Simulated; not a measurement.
**SnS (puckered monolayer (GeS type)): G0W0 under other settings**

Aim: change settings of a G0W0 run on SnS (puckered monolayer (GeS type)) and see what moves.

Calculated with an electronic-structure code; G0W0 on PBE, plane waves, PAW; PAW set soft_1.

**1. The starting structure**

The cell holds 4 atoms: 2 Sn and 2 S. Its edges and angles: a = 4.320 Å, b = 4.069 Å, c = 28.900 Å, α = 90.0°, β = 90.0°, γ = 90.0°. Vacuum lies along c.

The structure was relaxed with PBE. The runs that relaxed it are not among those shown. The Coulomb interaction is cut off across the vacuum.

**2. The base run: 6×6×1 mesh, 618 empty bands, screening to 66 eV, PAW set soft_1 files**

Now the one-shot GW correction: screening in the RPA, then the self-energy of the levels asked for. This step takes PAW set soft_1 files.

input.yaml reads:

```yaml
crystal:
  lattice:
    - [4.3204508104, 0.0, 0.0]
    - [0.0, 4.0691825587, 0.0]
    - [0.0, 0.0, 28.9]
  atoms:
    - { symbol: Sn, position: [0.0908277347, 0.0, 0.5493974955] }
    - { symbol: S, position: [0.5091722653, 0.5, 0.5394904104] }
    - { symbol: Sn, position: [0.5908277347, 0.5, 0.4506025045] }
    - { symbol: S, position: [0.0091722653, 0.0, 0.4605095896] }
  periodic: [true, true, false]
kpoints:
  mp_grid: { grid: [6, 6, 1] }
hamiltonian:
  xc: pbe
  pseudopotentials: { kind: paw, paw: { folder: soft_1 } }
scf:
  occupations: { method: fixed }
gw:
  n_empty_bands: 618
  ecut_chi: 66.0
  qp_bands: [v2, c2]
  qp_kpoints: band_edges
  screening: { model: contour_deformation }
```

Started as:

```console
$ dft run input.yaml --threads 3 --pin off --max-ram 92160MiB --backend cuda --events-out ev --progress --plain --runs-dir out --devices 1 --max-vram 13GiB
```

Numbers of over 12 decimals in the logs are rounded to 6 here.

The program printed:

```text
GPUs: using 1 of 1 available (devices: 1).
Engine: dft, x86_64-unknown-linux-gnu
Pseudopotentials: kind: paw
Pseudopotential: Sn, paw, valence charge 14, recommended cutoff 420 eV (normal), soft_1/Sn.paw
Pseudopotential: S, paw, valence charge 6, recommended cutoff 420 eV (normal), soft_1/S.paw
Functional definition: PBE
  parameter kappa = 0.804
  parameter beta = 0.066725
  exchange = pbe_x(kappa = kappa, mu = beta*pi^2/3)
  correlation = pbe_c(beta = beta)
device memory: the entry about to start is reckoned to put 2.4 GiB on a device that reports 71.4 GiB free (of which the cap on the GPU budget leaves the run 13.0 GiB)
GPU FFT provider: cuFFT
GPU libraries: cuBLAS 13.8.2, cuFFT 12.4.0, cuSOLVER 12.3.4
Crystal: 4 atoms, lattice volume = 508.082 Å³
Basis set: ecut = 420 eV, 9895 PW (Γ)
Bands: 24, of which v1, the nominal top of the filled ones, is band 20 counted from 1 (19 counted from 0)
Symmetry: 4 space group operations
Space group: Pmn21 (ITA 31), of the structure as read, at distance tolerance 8.0e-5 Å
k-points: 16 of 36 (time reversal used)
Non-local potential: Sn, projectors of the file, l = 0: 2, l = 1: 2, l = 2: 2, l = 3: 1
Non-local potential: S, projectors of the file, l = 0: 2, l = 1: 2, l = 2: 1
PAW form: soft (Blöchl's): semilocal exchange-correlation on the pseudo side does not see the compensation charge
PAW one-centre angular grid: Sn, 590 points (default); XC on 64 Gauss nodes
PAW one-centre angular grid: S, 110 points (default); XC on 64 Gauss nodes
Initial density: superposition of atomic densities (neutral atoms: chi_scale 0, normalization atom)
Initial wavefunctions: pseudopotential atomic-orbital guess
GPU buffer pool allocated for 180000 grid points (all kernels)
GPU transforms: local potential and band sums: pruned to the plane-wave sphere, on 30×27×200
Functional: x = pbe(κ = 0.804, μ = 0.219515), c = pbe(β = 0.066725)
SCF iter   1: F=—  HF=-13855.232030 eV  |F-HF|=—  |Δ(HF+E_count)|=         —  Δρ=1.66e-2  dr2=3.21e0  ethr=3.10e-3  ⟨swp⟩=8.0  Hψ=2518  notcnv=0  defer=27
preconditioner: auto → Resta (q_TF=auto, 1.786 Å⁻¹)  ε∞=1.4  [insulator: Δε(μ)=2.267 eV  Ē_g=15.905 eV  n_scr=52 (ndim 8)  ℏωp=10.4 eV  f_vac=0.739  ε∞_Penn≈1.4  vacuum switching on, ρ_ref=1.8e-2 e/Å³]
SCF iter   2: F=—  HF=-13854.426736 eV  |F-HF|=—  |Δ(HF+E_count)|=   8.05e-1  Δρ=7.88e-3  dr2=3.71e-1  ethr=3.10e-3  ⟨swp⟩=4.1  Hψ=857  notcnv=0  defer=30
SCF iter   3: F=—  HF=-13854.353740 eV  |F-HF|=—  |Δ(HF+E_count)|=   7.30e-2  Δρ=3.42e-3  dr2=4.99e-2  ethr=9.27e-4  ⟨swp⟩=3.9  Hψ=839  notcnv=0  defer=32
SCF iter   4: F=—  HF=-13854.356869 eV  |F-HF|=—  |Δ(HF+E_count)|=   3.13e-3  Δρ=8.67e-4  dr2=6.84e-3  ethr=1.25e-4  ⟨swp⟩=3.8  Hψ=797  notcnv=0  defer=32
[...]
E_local      = -48497.115755  (includes V_loc(G=0)·N_el)
  E_nonlocal   = 359.195459
  E_hartree    = 23939.162667
  E_xc         = -427.901059
  E_vxc        = -323.110075  (∫ρ·V_xc dr)
  E_paw        = -9953.096524  (= ΣΔE_a)
  E_vpaw       = -661.963050  (= ΣTr[D̂ρ^β])
  E_aug_tail   = 0.000590  (compensation charges beyond the density's cutoff)
  E_ewald      = 20184.054487
  E_smearing   = -0.000000  (= −TS)
  E_closure    = -0.000000  (closes the sum)
  Σ components = -13854.356238   (vs F -13854.356238, Δ=0.00e0)
--- Band table (eV; the first three rows and the last of 16) ---
  k-point 0: bands = [... 16 lower, -7.5982, -6.3411, -6.3226, -4.8020, -2.9240, -1.2382 (-1.2381°), -0.8404, -0.5450]
  k-point 1: bands = [... 16 lower, -7.3656, -6.3220, -5.8133, -4.9499, -2.7041, -1.5020 (-1.5020°), -0.9231, -0.8579]
  k-point 2: bands = [... 16 lower, -6.8547, -6.2531, -5.3142, -5.0768, -2.9156, -2.0619, -1.7564, -1.5888]
  k-point 15: bands = [... 16 lower, -7.8349, -7.8349, -6.0969, -6.0969, -1.0131, -1.0131, -0.1390, -0.1390]
  ° read free of the cell's end (the report's vacuum.weakly_bound_levels)
--- G₀W₀: contour deformation, 6 samples at zero and on the imaginary axis and 1 off it, 36 q-points, 618 empty bands' worth ---
  eigenvalues of the whole cell's RPA ε∞ on this k-mesh (on a slab, of 1 + 4πα/V) = 1.1759, 3.1287, 3.1569; static W/v taken at q = 0 is 0.529410
  gw.qp_kpoints: band_edges: 12 of 16 stored k-points solved, in 1 pass; an edge of the gap read off the rows below is read off those points alone
    valence top: of the k-points left out ik 10 came nearest to being solved in a further pass, in band 20 (counted from 1, as in the quasiparticle table): it holds the edge there only if its correction is more favourable than any solved in that band by at least 0.676 eV; those differ by 0.147 eV
    conduction bottom: of the k-points left out ik 10 came nearest to being solved in a further pass, in band 21 (counted from 1, as in the quasiparticle table): it holds the edge there only if its correction is more favourable than any solved in that band by at least 0.619 eV; those differ by 0.113 eV
    ik  band        ε_KS         Σx   Σc(E_QP)       V_xc       Z   E_QP_lin       E_QP  E_QP is
     0    19     -6.3226   -16.7336     2.3500   -13.8715  0.6943    -6.8459    -6.8347  root
     0    20     -4.8020   -17.1561     1.5750   -15.1090  0.7209    -5.2808    -5.2741  root
     0    21     -2.9240    -5.3915    -2.9347    -8.7079  0.7689    -2.5383    -2.5424  root
     0    22     -1.2382    -6.1986    -3.7423   -10.3499  0.7476    -0.8245    -0.8291  root
     1    19     -5.8133   -16.5174     1.7278   -14.3081  0.7136    -6.3030    -6.2948  root
     1    20     -4.9499   -16.7882     1.5524   -14.7344  0.7210    -5.4591    -5.4512  root
     1    21     -2.7041    -5.5363    -3.0128    -8.9556  0.7659    -2.2927    -2.2975  root
     1    22     -1.5020    -7.8500    -3.5971   -11.9870  0.7342    -0.9523    -0.9622  root
[...]
13    19     -5.2514   -15.8519     1.2750   -14.0890  0.7250    -5.7466    -5.7393  root
    13    20     -5.2514   -15.8519     1.2750   -14.0890  0.7250    -5.7466    -5.7393  root
    13    21     -2.3352    -7.8033    -3.2324   -11.5300  0.7520    -1.8337    -1.8409  root
    13    22     -2.3352    -7.8033    -3.2324   -11.5300  0.7520    -1.8337    -1.8409  root
[key lines of the parts left out:]
SCF converged after 8 iterations
Free energy (F): -13854.356238 eV
Fermi energy:    -4.764331 eV
```

Elapsed: 60 s, on 1 × NVIDIA H100 80GB HBM3 (shared by 6 runs) with 3 threads of AMD EPYC 7R13 (Zen 3), shared host; peak memory 3.7 GiB.

Numbers from this step:

```
bands summed                                 : 638
plane waves in the screening matrix          : 591
q-points in the mesh                         : 36
G0W0 gap on the mesh                         : 2.611 eV
k of the valence top                         : 0.3333, 0, 0
k of the conduction bottom                   : 0, 0, 0
starting gap on the mesh                     : 1.840 eV
Z at the valence top                         : 0.7294
Z at the conduction bottom                   : 0.7689
least direct G0W0 gap on the computed points : 2.732 eV
```

The gap on the mesh goes from 1.84 eV to 2.61 eV, a correction of +0.77 eV. Between the two edge states, bare exchange in place of the xc potential would open the gap by 4.84 eV, and correlation takes back 4.07 eV.

**3. Variant: frequency model**

Edit input.yaml of step 2 so:

```diff
@@ -23,2 +23,2 @@
   qp_kpoints: band_edges
-  screening: { model: contour_deformation }
+  screening: { model: godby_needs }
```

The program printed:

```text
GPUs: using 1 of 1 available (devices: 1).
[...]
GPU FFT provider: cuFFT
GPU libraries: cuBLAS 13.8.2, cuFFT 12.4.0, cuSOLVER 12.3.4
Crystal: 4 atoms, lattice volume = 508.082 Å³
Basis set: ecut = 420 eV, 9895 PW (Γ)
Bands: 24, of which v1, the nominal top of the filled ones, is band 20 counted from 1 (19 counted from 0)
Symmetry: 4 space group operations
[...]
k-points: 16 of 36 (time reversal used)
[...]
GPU buffer pool allocated for 180000 grid points (all kernels)
[...]
SCF iter   1: F=—  HF=-13855.232030 eV  |F-HF|=—  |Δ(HF+E_count)|=         —  Δρ=1.66e-2  dr2=3.21e0  ethr=3.10e-3  ⟨swp⟩=8.0  Hψ=2518  notcnv=0  defer=27
[...]
SCF iter   8: F=-13854.356238 eV  HF=-13854.356238 eV  |F-HF|=6.17e-8  |Δ(HF+E_count)|=   7.56e-7  Δρ=5.24e-6  dr2=9.21e-8  ethr=2.50e-10  ⟨swp⟩=13.9  Hψ=2368  notcnv=0
SCF 1 converged in 8 iterations: F = -13854.356238 eV  dr2 = 9.21e-8
[...]
NSCF: frozen V_eff on 16 k-points, pencils in batches of 32, up to order 96
[...]
NSCF: frozen V_eff on 16 k-points
G₀W₀ screening: q 1/16
[... further progress lines ...]
SCF converged after 8 iterations
Free energy (F): -13854.356238 eV
[...]
Internal energy: -13854.356238 eV  (E = F + TS)
E sigma→0 (E₀):  -13854.356238 eV
Fermi energy:    -4.764331 eV
[...]
--- Band table (eV; the first three rows and the last of 16) ---
  k-point 0: bands = [... 16 lower, -7.5982, -6.3411, -6.3226, -4.8020, -2.9240, -1.2382 (-1.2381°), -0.8404, -0.5450]
  k-point 1: bands = [... 16 lower, -7.3656, -6.3220, -5.8133, -4.9499, -2.7041, -1.5020 (-1.5020°), -0.9231, -0.8579]
  k-point 2: bands = [... 16 lower, -6.8547, -6.2531, -5.3142, -5.0768, -2.9156, -2.0619, -1.7564, -1.5888]
  k-point 15: bands = [... 16 lower, -7.8349, -7.8349, -6.0969, -6.0969, -1.0131, -1.0131, -0.1390, -0.1390]
  ° read free of the cell's end (the report's vacuum.weakly_bound_levels)
--- G₀W₀: ω_p = 25.0320 eV, 36 q-points, 618 empty bands' worth ---
[...]
GN-PPA: 6106680/13784587 pairs with Re ω̃² < 0 across q-mesh
[...]
0    19     -6.3226   -16.7336     2.2652   -13.8715  0.7488    -6.9238    -6.9195  root
     0    20     -4.8020   -17.1561     1.5505   -15.1090  0.7617    -5.3011    -5.2986  root
     0    21     -2.9240    -5.3915    -2.9451    -8.7079  0.8074    -2.5514    -2.5528  root
     0    22     -1.2382    -6.1986    -3.7459   -10.3499  0.7898    -0.8310    -0.8327  root
     1    19     -5.8133   -16.5174     1.6811   -14.3081  0.7591    -6.3447    -6.3415  root
     1    20     -4.9499   -16.7882     1.5202   -14.7344  0.7627    -5.4865    -5.4835  root
     1    21     -2.7041    -5.5363    -3.0173    -8.9556  0.8052    -2.3003    -2.3020  root
     1    22     -1.5020    -7.8500    -3.5570   -11.9870  0.7820    -0.9187    -0.9221  root
[...]
13    19     -5.2514   -15.8519     1.2400   -14.0890  0.7657    -5.7770    -5.7744  root
    13    20     -5.2514   -15.8519     1.2400   -14.0890  0.7657    -5.7770    -5.7744  root
    13    21     -2.3352    -7.8033    -3.2213   -11.5300  0.7892    -1.8271    -1.8298  root
    13    22     -2.3352    -7.8033    -3.2213   -11.5300  0.7892    -1.8271    -1.8298  root
```

Wall time 90 s (1 × NVIDIA H100 80GB HBM3 (shared by 6 runs) with 3 threads); peak memory 4.2 GiB; 3.1 min of CPU time.

The G0W0 gap on the mesh is 2.609 eV.

Against the base:

```
        setting                 base       variant
frequency model  contour deformation  plasmon pole
```

```
                                    quantity  variant   base
                    starting gap on the mesh    1.840  1.840
                        G0W0 gap on the mesh    2.609  2.611
least direct G0W0 gap on the computed points    2.746  2.732
                        Z at the valence top    0.765  0.729
                  Z at the conduction bottom    0.807  0.769
```

**4. Results**

* base: 2.61 eV, 60 s
* frequency model: 2.61 eV, 90 s

**Reading.** Frequency model: the gap moves by −0.002 eV. All runs here use a coarse mesh and modest cutoffs; they test settings and are not final values. The mesh in the plane is coarse for a sheet; gap and any exciton binding can still move on denser ones. The many-body steps are scalar-relativistic: spin-orbit coupling is not in them.

[Paths, hosts, dates, memory and timing lines, banners, echoed tables and standing remarks are left out of the program output.]

[Logs are printed without paths, hosts, clocks, repeated set-up lines and the standing remarks that a program may print on its own settings, such as how far it seeks lower states.]

[Runs of the session that timed out or met a known fault of the program may be left out.]

[Cells called generated may have been cut or substituted from an entry of the Crystallography Open Database or the Materials Project.]

[Hosts, paths, dates, database ids (printed as entryN), source tags and the programs' standing remarks are cut or masked in the printed files.]
